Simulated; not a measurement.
# SiC/HfB2: a contact from a semiconductor to a metal, part 4 of 5

Is SiC/HfB2 a contact for electrons or for holes? The semiconductor is SiC zinc blende(111), undoped, with its far face capped by hydrogen, and the metal is HfB2 AlB2(0001), with SiC wurtzite(0001) between them (whole bilayers). After relaxation the nearest pair at the metal is B–Si at 2.69 Å, at a slant, too long for a bond. The common net has a side of 3.094 Å, which strains the semiconductor by -0.1 %, the layer between by +0.1 % and the metal by -1.8 %, against typed lattice constants near PBE's. The first steps treat the bulk crystals alone.

PBE DFT, plane waves, PAW files (the session's first sound run).

So far. Step 4 (Relaxation): The largest force component on a free atom ends at 0.026 eV/Å. At one or more of this run's solves the program warned of density in the dipole ramp over its bound, where dipole, forces and levels can be off. Step 5 (T(E) from the semiconductor into the metal, atomic …): The semiconductor's channels close between -1.30 and +0.10 eV.

## (6) The contact's transmission, atomic planes in the barrier 16, gap between the electrodes 22.42 Å

Level of this step: PBE DFT, plane waves, PAW files; ballistic transmission by layer matching between semi-infinite leads.

System of this step: SiC/HfB2. The cell holds 49 atoms: 15 C, 15 Si, 12 B, 6 Hf and 1 H. Cell: a = 3.094 Å, b = 3.094 Å, c = 72.678 Å, α = 90.0°, β = 90.0°, γ = 120.0°. Regions: left electrode, 14 atoms (7 C and 7 Si); barrier, 16 atoms (8 C and 8 Si); right electrode, 18 atoms (12 B and 6 Hf). Vacuum lies along c.

A thicker layer between them.

The input, input.yaml:

```yaml
crystal:
  lattice:
    - [3.094, 0.0, 0.0]
    - [-1.547, 2.6794825993, 0.0]
    - [0.0, 0.0, 72.677641677]
  atoms:
    - { symbol: C, position: [0.66666667, 0.33333333, 0.1114510572] }
    - { symbol: Si, position: [0.0, 0.0, 0.1201544741] }
    - { symbol: C, position: [0.0, 0.0, 0.1462496602] }
    - { symbol: Si, position: [0.33333333, 0.66666667, 0.1549530772] }
    - { symbol: C, position: [0.33333333, 0.66666667, 0.1810482633] }
    - { symbol: Si, position: [0.66666667, 0.33333333, 0.1897516802] }
    - { symbol: C, position: [0.66666667, 0.33333333, 0.2158468663] }
    - { symbol: Si, position: [0.0, 0.0, 0.2245502832] }
    - { symbol: C, position: [0.0, 0.0, 0.2506454694] }
    - { symbol: Si, position: [0.33333333, 0.66666667, 0.2593488863] }
    - { symbol: C, position: [0.33333333, 0.66666667, 0.2854440724] }
    - { symbol: Si, position: [0.66666667, 0.33333333, 0.2941474893] }
    - { symbol: C, position: [0.66666667, 0.33333333, 0.3202382335] }
    - { symbol: Si, position: [0.0, 0.0, 0.3289484027] }
    - { symbol: C, position: [0.0, 0.0, 0.3550508615] }
    - { symbol: Si, position: [0.33333333, 0.66666667, 0.3638321832] }
    - { symbol: C, position: [0.33333333, 0.66666667, 0.38999684] }
    - { symbol: Si, position: [0.0, 0.0, 0.398752822] }
    - { symbol: C, position: [0.0, 0.0, 0.4249104438] }
    - { symbol: Si, position: [0.33333333, 0.66666667, 0.4336759898] }
    - { symbol: C, position: [0.33333333, 0.66666667, 0.4599003511] }
    - { symbol: Si, position: [0.0, 0.0, 0.4686563332] }
    - { symbol: C, position: [0.0, 0.0, 0.494813955] }
    - { symbol: Si, position: [0.33333333, 0.66666667, 0.5035795009] }
    - { symbol: C, position: [0.33333333, 0.66666667, 0.5298038623] }
    - { symbol: Si, position: [0.0, 0.0, 0.5385598443] }
    - { symbol: C, position: [0.0, 0.0, 0.5647174661] }
    - { symbol: Si, position: [0.33333333, 0.66666667, 0.5734830121] }
    - { symbol: C, position: [0.33333333, 0.66666667, 0.5997073734] }
    - { symbol: Si, position: [0.0, 0.0, 0.6093521114] }
    - { symbol: B, position: [0.33333333, 0.66666667, 0.6379829746] }
    - { symbol: B, position: [0.66666667, 0.33333333, 0.6369892972] }
    - { symbol: Hf, position: [0.0, 0.0, 0.6615380445] }
    - { symbol: B, position: [0.33333333, 0.66666667, 0.6858353971] }
    - { symbol: B, position: [0.66666667, 0.33333333, 0.6858353971] }
    - { symbol: Hf, position: [0.0, 0.0, 0.7100408276] }
    - { symbol: B, position: [0.33333333, 0.66666667, 0.7342462581] }
    - { symbol: B, position: [0.66666667, 0.33333333, 0.7342462581] }
    - { symbol: Hf, position: [0.0, 0.0, 0.7584516886] }
    - { symbol: B, position: [0.33333333, 0.66666667, 0.7826571191] }
    - { symbol: B, position: [0.66666667, 0.33333333, 0.7826571191] }
    - { symbol: Hf, position: [0.0, 0.0, 0.8068625496] }
    - { symbol: B, position: [0.33333333, 0.66666667, 0.8310679801] }
    - { symbol: B, position: [0.66666667, 0.33333333, 0.8310679801] }
    - { symbol: Hf, position: [0.0, 0.0, 0.8552734106] }
    - { symbol: B, position: [0.33333333, 0.66666667, 0.8794788411] }
    - { symbol: B, position: [0.66666667, 0.33333333, 0.8794788411] }
    - { symbol: Hf, position: [0.0, 0.0, 0.9036842716] }
    - { symbol: H, position: [0.66666667, 0.33333333, 0.0963157284] }
kpoints:
  mp_grid: { grid: [12, 12, 1] }
scf:
  occupations: { method: fermi_dirac, width: 0.1 }
  max_iter: 150
hamiltonian:
  xc: pbe
efield:
  axis: 3
  dipole_correction: true
output:
  transmission:
    kmesh: [18, 18]
    e_range: [-2.5, 2.5]
    de: 0.05
    leads: [[5, 7], [39, 42]]
  dos: { projected: true, e_range: [-6, 5], de: 0.05 }
  write_potential: true
  write_density: true
  volumetric_format: npy
```

Command:

```sh
$ dft run input.yaml --threads 4 --pin off --max-ram 10240MiB --backend cpu --events-out ev --progress --plain --runs-dir out
```

Numbers of over 12 decimals in the logs are rounded to 6 here.

Output:

```text
[...]
Crystal: 49 atoms, lattice volume = 602.521 Å³
Basis set: ecut = 420 eV, 11703 PW (Γ)
Bands: 206, of which v1, the nominal top of the filled ones, is band 157 counted from 1 (156 counted from 0)
Symmetry: 6 space group operations
[...]
k-points: 19 of 144 (time reversal used)
[...]
SCF iter   1: F=—  HF=-109536.033793 eV  |F-HF|=—  |Δ(HF+E_count)|=         —  Δρ=4.16e-3  dr2=2.07e0  ethr=1.77e-3  p=-0.158 e·Å  D=-4.75e-2 V/Å  ΔV_dip=3.45 eV  dr2_dipole=1.45e0  V_vac-E_F(+/−)=5.23/2.00 eV  ⟨swp⟩=9.2  Hψ=21284  notcnv=0  defer=267
[...]
SCF iter  14: F=-109535.926345 eV  HF=-109535.926346 eV  |F-HF|=7.74e-8  |Δ(HF+E_count)|=   1.64e-8  Δρ=2.28e-6  dr2=9.48e-8  ethr=3.19e-11  p=-0.079 e·Å  D=-2.37e-2 V/Å  ΔV_dip=1.73 eV  dr2_dipole=2.00e-8  V_vac-E_F(+/−)=4.40/2.88 eV  ⟨swp⟩=20.8  Hψ=21455  notcnv=0
[...]
SCF 1 converged in 14 iterations: F = -109535.926345 eV  dr2 = 9.48e-8
[...]
transmission: 269 of 2664 steps passed
transmission: 533 of 2664 steps passed
[...]
transmission: 2664 of 2664 steps passed
[...]
SCF converged after 14 iterations
Free energy (F): -109535.926345 eV
[...]
Internal energy: -109535.806359 eV  (E = F + TS)
E sigma→0 (E₀):  -109535.866352 eV
Entropy (-TS):   -0.119987 eV (-2.449 meV/atom)
Fermi energy:    10.957969 eV
Dipole field:    D = -0.023847 V/Å  (p = -0.079405 e·Å, saw-weighted, corrected)
Work function:   Φ+ = 4.4017 eV (in doubt: plateau slope 1.2e0 eV/Å)   Φ− = 2.8702 eV (in doubt: plateau slope 1.3e-2 eV/Å)
[...]
--- Band table (eV; the first three rows and the last of 19) ---
  k-point 0: bands = [... 153 lower, 10.7132, 11.3339, 11.7666, 11.7666, 12.0987, 12.1311, 12.1311, 12.2583, ... 45 higher]
  k-point 1: bands = [... 153 lower, 10.6156, 11.1420, 11.6019, 11.6686, 12.1650, 12.2435, 12.2899, 12.4902, ... 45 higher]
  k-point 2: bands = [... 153 lower, 10.2630, 10.3993, 10.8185, 10.8795, 12.1095, 12.3726, 12.5712, 12.8120, ... 45 higher]
  k-point 18: bands = [... 153 lower, 8.2995, 9.6593, 10.2751, 11.1378, 11.1378, 11.5537, 12.2846, 12.9682, ... 45 higher]
--- Transmission ---
  basis      : 73 plane waves across, 72 finite elements along
  points     : 37, standing for a mesh of 18 x 18
[...]
channels       : 9.259259e-3 a spin
[...]
slowest decay  : 0.0920 /Å at (0.4444, 0.0000)
[...]
channels       : 2.438272e-1 a spin
[...]
slowest decay  : 0.0488 /Å at (0.1111, 0.0556)
  junction   : crystal 0 to crystal 1, 19.48 to 56.70 Å
    transmission   : 0.000000e0 a spin
[...]
```

The job ended after 6 min (4 threads of Arm Neoverse V1, shared host; peak memory 4.2 GiB).

Numbers from this step:

```yaml
free_energy: -109535.9263 eV
fermi_energy: 10.96 eV
channels_of_the_lower_lead: 0.009259
potential_step_in_the_lower_lead: 38.2 meV
```

One spin. The transmission, zone mean by energy, zero at the Fermi level:

```csv
energy (eV),"transmission, zone mean"
-2.400,0.110
-2.200,0.108
-2.100,0.135
-2.000,0.132
-1.800,0.0913
-1.600,0.0459
-1.400,0.00338
-1.200,0
-1.000,0
-0.800,0
-0.600,0
-0.400,0
-0.200,0
0.000,0
0.200,0
0.400,0
0.600,0
0.800,1.7e-6
1.000,1.9e-6
1.200,7.4e-6
1.400,1.2e-5
1.600,0.00288
1.800,0.0342
2.000,0.0422
2.200,0.147
2.400,0.158
```

One spin. The open channels, zone mean by energy, zero at the Fermi level:

```csv
energy (eV),lower lead,upper lead
-2.400,0.972,0.769
-2.200,0.75,0.806
-2.000,0.583,0.806
-1.800,0.380,0.731
-1.600,0.213,0.806
-1.400,0.0278,0.787
-1.200,0,0.602
-1.000,0,0.528
-0.800,0,0.540
-0.600,0,0.262
-0.400,0,0.225
-0.200,0,0.299
0.000,0.00926,0.244
0.200,0.0278,0.281
0.400,0.0648,0.522
0.600,0.120,0.633
0.800,0.176,0.75
1.000,0.213,0.880
1.200,0.306,0.997
1.400,0.343,1.22
1.600,0.435,1.42
1.800,0.528,1.66
2.000,0.602,1.64
2.200,0.639,1.73
2.400,0.713,1.65
```

Projected DOS an atom over height of the atomic layer and energy from the Fermi level. Layers: H C Si C Si C Si C Si C Si C Si C Si C Si C Si C Si C Si C Si C Si C Si C Si B2 Hf B2 Hf B2 Hf B2 Hf B2 Hf B2 Hf; projections on atoms miss part of the total, and the computed bands can run out at the top of the range; a column is the mean of 3 neighbouring layers, the last of those left over.

Values in states/eV, 22 rows by 15 columns, each cell a mean:
```
0.26 0.27 0.32 0.25 0.32 0.26 0.32 0.24 0.33 0.27 0.50 0.50 0.91 0.63 1.17
0.26 0.26 0.35 0.29 0.34 0.27 0.33 0.25 0.35 0.28 0.51 0.51 0.73 0.43 0.88
0.26 0.29 0.31 0.26 0.30 0.27 0.36 0.30 0.32 0.22 0.41 0.37 0.63 0.35 0.88
0.20 0.24 0.33 0.30 0.33 0.27 0.27 0.22 0.29 0.26 0.43 0.40 0.62 0.41 1.07
0.17 0.16 0.16 0.15 0.19 0.22 0.29 0.25 0.31 0.14 0.40 0.34 0.57 0.36 1.34
0.09 0.12 0.16 0.13 0.17 0.21 0.33 0.23 0.21 0.13 0.44 0.34 0.51 0.33 1.24
0.03 0.07 0.07 0.07 0.08 0.09 0.10 0.05 0.05 0.04 0.23 0.32 0.46 0.27 0.84
0.02 0.08 0.09 0.08 0.10 0.07 0.02 0.01 0.01 0.04 0.32 0.23 0.45 0.28 0.94
0.01 0.03 0.06 0.05 0.06 0.02 0.00 0.00 0.01 0.06 0.41 0.13 0.22 0.12 0.69
0.00 0.00 0.01 0.01 0.01 0.00 0.00 0.00 0.01 0.04 0.21 0.07 0.09 0.08 1.27
0.00 0.00 0.00 0.00 0.00 0.00 0.00 0.00 0.00 0.03 0.15 0.09 0.14 0.13 1.69
0.00 0.00 0.00 0.00 0.00 0.00 0.00 0.00 0.01 0.06 0.26 0.15 0.19 0.12 0.55
0.04 0.03 0.01 0.02 0.01 0.01 0.01 0.05 0.05 0.22 0.40 0.18 0.30 0.17 0.53
0.16 0.21 0.15 0.24 0.11 0.17 0.11 0.24 0.17 0.36 0.32 0.28 0.39 0.31 0.97
0.23 0.43 0.29 0.42 0.25 0.34 0.22 0.37 0.26 0.42 0.34 0.36 0.49 0.40 0.84
0.33 0.64 0.44 0.61 0.42 0.57 0.40 0.63 0.45 0.52 0.36 0.55 0.61 0.50 0.41
0.33 0.61 0.41 0.59 0.43 0.65 0.54 0.79 0.58 0.61 0.40 0.51 0.50 0.46 0.30
0.35 0.64 0.49 0.61 0.47 0.66 0.51 0.56 0.48 0.61 0.40 0.62 0.64 0.62 0.38
0.32 0.64 0.50 0.60 0.48 0.60 0.44 0.59 0.43 0.55 0.36 0.47 0.47 0.49 0.27
0.32 0.54 0.41 0.53 0.42 0.49 0.37 0.44 0.35 0.42 0.30 0.37 0.36 0.39 0.20
0.32 0.42 0.35 0.43 0.39 0.44 0.34 0.41 0.32 0.41 0.29 0.35 0.31 0.35 0.19
0.36 0.31 0.32 0.38 0.33 0.36 0.29 0.33 0.28 0.35 0.24 0.24 0.22 0.25 0.14
```
Columns: height of the atomic layer (Å) from 7.94 to 65.7 (not evenly spaced); rows upwards: energy from the Fermi level (eV) from -6 to 5.

The semiconductor's channels close between -1.40 and +0.00 eV. In the worse lead the potential repeats within 66 meV, which the program flags as too much for a lead, so the metal lead, which has this step, is on the short side. At one or more of this run's solves the program warned of density in the dipole ramp over its bound, where dipole, forces and levels can be off.

## (7) The first cell with another functional

This step: LDA DFT, plane waves, PAW files; ballistic transmission by layer matching between semi-infinite leads.

System of this step: SiC/HfB2. The cell holds 41 atoms: 11 C, 11 Si, 12 B, 6 Hf and 1 H. Cell: a = 3.094 Å, b = 3.094 Å, c = 62.517 Å, α = 90.0°, β = 90.0°, γ = 120.0°. Regions: left electrode, 14 atoms (7 C and 7 Si); barrier, 8 atoms (4 C and 4 Si); right electrode, 18 atoms (12 B and 6 Hf). Vacuum lies along c.

The first cell is run again with another functional of like gap, which tests the alignment more than the gap.

The input, input.yaml:

```yaml
crystal:
  lattice:
    - [3.094, 0.0, 0.0]
    - [-1.547, 2.6794825993, 0.0]
    - [0.0, 0.0, 62.5167970067]
  atoms:
    - { symbol: C, position: [0.66666667, 0.33333333, 0.1295651791] }
    - { symbol: Si, position: [0.0, 0.0, 0.1396831609] }
    - { symbol: C, position: [0.0, 0.0, 0.1700195933] }
    - { symbol: Si, position: [0.33333333, 0.66666667, 0.1801375751] }
    - { symbol: C, position: [0.33333333, 0.66666667, 0.2104740076] }
    - { symbol: Si, position: [0.66666667, 0.33333333, 0.2205919894] }
    - { symbol: C, position: [0.66666667, 0.33333333, 0.2509284218] }
    - { symbol: Si, position: [0.0, 0.0, 0.2610464036] }
    - { symbol: C, position: [0.0, 0.0, 0.291382836] }
    - { symbol: Si, position: [0.33333333, 0.66666667, 0.3015008179] }
    - { symbol: C, position: [0.33333333, 0.66666667, 0.3318372503] }
    - { symbol: Si, position: [0.66666667, 0.33333333, 0.3419552321] }
    - { symbol: C, position: [0.66666667, 0.33333333, 0.3722865006] }
    - { symbol: Si, position: [0.0, 0.0, 0.3824123321] }
    - { symbol: C, position: [0.0, 0.0, 0.4127572193] }
    - { symbol: Si, position: [0.33333333, 0.66666667, 0.4229657677] }
    - { symbol: C, position: [0.33333333, 0.66666667, 0.4533829618] }
    - { symbol: Si, position: [0.0, 0.0, 0.4635620522] }
    - { symbol: C, position: [0.0, 0.0, 0.4939710679] }
    - { symbol: Si, position: [0.33333333, 0.66666667, 0.5041612766] }
    - { symbol: C, position: [0.33333333, 0.66666667, 0.5346478791] }
    - { symbol: Si, position: [0.0, 0.0, 0.5458601747] }
    - { symbol: B, position: [0.33333333, 0.66666667, 0.5791444073] }
    - { symbol: B, position: [0.66666667, 0.33333333, 0.5779892277] }
    - { symbol: Hf, position: [0.0, 0.0, 0.6065278789] }
    - { symbol: B, position: [0.33333333, 0.66666667, 0.6347742762] }
    - { symbol: B, position: [0.66666667, 0.33333333, 0.6347742762] }
    - { symbol: Hf, position: [0.0, 0.0, 0.6629138113] }
    - { symbol: B, position: [0.33333333, 0.66666667, 0.6910533464] }
    - { symbol: B, position: [0.66666667, 0.33333333, 0.6910533464] }
    - { symbol: Hf, position: [0.0, 0.0, 0.7191928815] }
    - { symbol: B, position: [0.33333333, 0.66666667, 0.7473324166] }
    - { symbol: B, position: [0.66666667, 0.33333333, 0.7473324166] }
    - { symbol: Hf, position: [0.0, 0.0, 0.7754719517] }
    - { symbol: B, position: [0.33333333, 0.66666667, 0.8036114868] }
    - { symbol: B, position: [0.66666667, 0.33333333, 0.8036114868] }
    - { symbol: Hf, position: [0.0, 0.0, 0.8317510219] }
    - { symbol: B, position: [0.33333333, 0.66666667, 0.859890557] }
    - { symbol: B, position: [0.66666667, 0.33333333, 0.859890557] }
    - { symbol: Hf, position: [0.0, 0.0, 0.8880300921] }
    - { symbol: H, position: [0.66666667, 0.33333333, 0.1119699079] }
kpoints:
  mp_grid: { grid: [12, 12, 1] }
scf:
  occupations: { method: fermi_dirac, width: 0.1 }
  max_iter: 150
hamiltonian:
  xc: lda
efield:
  axis: 3
  dipole_correction: true
output:
  transmission:
    kmesh: [18, 18]
    e_range: [-2.5, 2.5]
    de: 0.05
    leads: [[5, 7], [31, 34]]
  dos: { projected: true, e_range: [-6, 5], de: 0.05 }
  write_potential: true
  write_density: true
  volumetric_format: npy
```

Output:

```text
[...]
Crystal: 41 atoms, lattice volume = 518.284 Å³
Basis set: ecut = 420 eV, 10061 PW (Γ)
Bands: 182, of which v1, the nominal top of the filled ones, is band 141 counted from 1 (140 counted from 0)
Symmetry: 6 space group operations
[...]
k-points: 19 of 144 (time reversal used)
[...]
SCF iter   1: F=—  HF=-104062.858560 eV  |F-HF|=—  |Δ(HF+E_count)|=         —  Δρ=7.17e-3  dr2=3.13e0  ethr=1.77e-3  p=-0.175 e·Å  D=-6.11e-2 V/Å  ΔV_dip=3.82 eV  dr2_dipole=4.67e0  V_vac-E_F(+/−)=5.81/2.05 eV  ⟨swp⟩=8.9  Hψ=18945  notcnv=0  defer=191
[...]
SCF iter  13: F=-104062.681108 eV  HF=-104062.681108 eV  |F-HF|=3.38e-8  |Δ(HF+E_count)|=   3.09e-8  Δρ=2.43e-6  dr2=6.72e-8  ethr=3.56e-11  p=-0.077 e·Å  D=-2.70e-2 V/Å  ΔV_dip=1.69 eV  dr2_dipole=3.51e-10  V_vac-E_F(+/−)=4.78/3.15 eV  ⟨swp⟩=18.3  Hψ=18197  notcnv=0
[...]
SCF 1 converged in 13 iterations: F = -104062.681108 eV  dr2 = 6.72e-8
[...]
transmission: 193 of 1924 steps passed
transmission: 385 of 1924 steps passed
[...]
transmission: 1924 of 1924 steps passed
[...]
SCF converged after 13 iterations
Free energy (F): -104062.681108 eV
[...]
Internal energy: -104062.562052 eV  (E = F + TS)
E sigma→0 (E₀):  -104062.621580 eV
Entropy (-TS):   -0.119055 eV (-2.904 meV/atom)
Fermi energy:    10.684410 eV
Dipole field:    D = -0.026945 V/Å  (p = -0.077175 e·Å, saw-weighted, corrected)
Work function:   Φ+ = 4.7792 eV (in doubt: plateau slope 3.3e-1 eV/Å)   Φ− = 3.1454 eV
[...]
--- Band table (eV; the first three rows and the last of 19) ---
  k-point 0: bands = [... 137 lower, 10.4246, 11.0263, 11.4714, 11.4714, 11.7767, 11.8332, 11.8332, 11.9417, ... 37 higher]
  k-point 1: bands = [... 137 lower, 10.3280, 10.8382, 11.2970, 11.3711, 11.8430, 11.9355, 11.9801, 12.1883, ... 37 higher]
  k-point 2: bands = [... 137 lower, 9.9807, 10.1210, 10.5218, 10.6004, 11.7938, 12.0813, 12.2805, 12.5176, ... 37 higher]
  k-point 18: bands = [... 137 lower, 8.0537, 9.4144, 10.0275, 10.8617, 10.8618, 11.2356, 12.5869, 12.8079, ... 37 higher]
--- Transmission ---
  basis      : 73 plane waves across, 52 finite elements along
  points     : 37, standing for a mesh of 18 x 18
[...]
channels       : 0.000000e0 a spin
[...]
slowest decay  : 0.0836 /Å at (0.5000, 0.0000)
[...]
channels       : 2.438272e-1 a spin
[...]
slowest decay  : 0.0546 /Å at (0.1111, 0.0556)
  junction   : crystal 0 to crystal 1, 19.48 to 46.54 Å
    transmission   : 0.000000e0 a spin
[...]
```

Wall time 4.1 min (4 threads); peak memory 3.3 GiB; 16 min of CPU time.

Numbers from this step:

* free energy: -104062.6811 eV
* Fermi energy: 10.68 eV
* channels of the lower lead: 0
* potential step in the lower lead: 14.1 meV
* potential step in the upper lead: 59.7 meV

One spin. Table of transmission, zone mean by energy, zero at the Fermi level:

```csv
energy (eV),"transmission, zone mean"
-2.400,0.108
-2.200,0.133
-2.000,0.143
-1.900,0.172
-1.800,0.128
-1.750,0.147
-1.600,0.0951
-1.400,0.0349
-1.200,0
-1.000,0
-0.800,0
-0.600,0
-0.400,0
-0.200,0
0.000,0
0.200,0
0.400,0
0.600,0
0.800,3.0e-4
1.000,0.00105
1.200,0.00274
1.400,0.00511
1.600,0.00962
1.800,0.0422
2.000,0.0692
2.200,0.142
2.400,0.206
```

One spin. The open channels, zone mean by energy, zero at the Fermi level:

```csv
energy (eV),lower lead,upper lead
-2.400,1.24,0.722
-2.200,0.972,0.806
-2.000,0.676,0.787
-1.800,0.472,0.731
-1.600,0.306,0.806
-1.400,0.157,0.787
-1.200,0,0.602
-1.000,0,0.528
-0.800,0,0.540
-0.600,0,0.262
-0.400,0,0.225
-0.200,0,0.299
0.000,0,0.244
0.200,0.00926,0.281
0.400,0.0648,0.522
0.600,0.120,0.633
0.800,0.139,0.731
1.000,0.176,0.880
1.200,0.306,1.02
1.400,0.343,1.20
1.600,0.361,1.39
1.800,0.472,1.59
2.000,0.528,1.65
2.200,0.602,1.73
2.400,0.639,1.65
```

Projected DOS an atom over height of the atomic layer and energy from the Fermi level. Layers: H C Si C Si C Si C Si C Si C Si C Si C Si C Si C Si C Si B2 Hf B2 Hf B2 Hf B2 Hf B2 Hf B2 Hf; projections on atoms miss part of the total, and the computed bands can run out at the top of the range; a column is the mean of 3 neighbouring layers, the last of those left over.

Values in states/eV, 22 rows by 12 columns, each cell a mean:
```
0.27 0.27 0.33 0.26 0.32 0.25 0.28 0.23 0.76 0.58 0.97 0.75
0.25 0.25 0.33 0.28 0.33 0.29 0.38 0.22 0.76 0.47 0.67 0.52
0.27 0.32 0.36 0.29 0.30 0.27 0.33 0.20 0.61 0.39 0.60 0.54
0.21 0.21 0.27 0.25 0.31 0.26 0.31 0.21 0.62 0.37 0.68 0.57
0.18 0.15 0.16 0.14 0.17 0.22 0.23 0.20 0.55 0.39 0.61 0.71
0.07 0.13 0.16 0.14 0.16 0.16 0.17 0.27 0.50 0.35 0.49 0.75
0.03 0.08 0.07 0.07 0.08 0.08 0.07 0.12 0.41 0.32 0.46 0.53
0.02 0.07 0.08 0.06 0.09 0.05 0.02 0.15 0.36 0.28 0.44 0.53
0.01 0.03 0.05 0.05 0.05 0.02 0.04 0.29 0.27 0.15 0.20 0.45
0.00 0.00 0.01 0.01 0.01 0.01 0.02 0.16 0.14 0.06 0.10 0.65
0.00 0.00 0.00 0.00 0.00 0.00 0.01 0.07 0.18 0.08 0.16 0.90
0.00 0.00 0.00 0.00 0.00 0.00 0.02 0.14 0.30 0.12 0.19 0.31
0.06 0.06 0.03 0.06 0.03 0.07 0.10 0.36 0.34 0.19 0.29 0.30
0.18 0.27 0.20 0.31 0.18 0.27 0.19 0.39 0.38 0.28 0.43 0.57
0.24 0.49 0.34 0.49 0.31 0.43 0.27 0.37 0.49 0.38 0.55 0.56
0.34 0.66 0.44 0.62 0.46 0.63 0.40 0.36 0.59 0.52 0.59 0.41
0.33 0.61 0.42 0.59 0.43 0.69 0.53 0.45 0.55 0.53 0.49 0.39
0.35 0.64 0.49 0.60 0.44 0.62 0.52 0.45 0.56 0.65 0.66 0.49
0.31 0.62 0.49 0.60 0.50 0.53 0.41 0.43 0.44 0.45 0.45 0.39
0.34 0.51 0.39 0.49 0.40 0.48 0.35 0.38 0.34 0.39 0.37 0.31
0.31 0.37 0.33 0.39 0.36 0.40 0.33 0.34 0.30 0.34 0.30 0.28
0.40 0.32 0.31 0.37 0.31 0.33 0.30 0.29 0.22 0.24 0.22 0.22
```
Columns: height of the atomic layer (Å) from 7.94 to 54.6 (not evenly spaced); rows upwards: energy from the Fermi level (eV) from -6 to 5.

The semiconductor's channels close between -1.25 and +0.10 eV. In the worse lead the potential repeats within 60 meV, which the program flags as too much for a lead, so the metal lead, which has this step, is on the short side. At one or more of this run's solves the program warned of density in the dipole ramp over its bound, where dipole, forces and levels can be off.

(Continued in part 5 of 5.)

[Logs are printed without paths, hosts, clocks, repeated set-up lines and the standing remarks that a program may print on its own settings, such as how far it seeks lower states.]

[Hosts, paths, dates, database ids (printed as entryN), source tags and the programs' standing remarks are cut or masked in the printed files.]
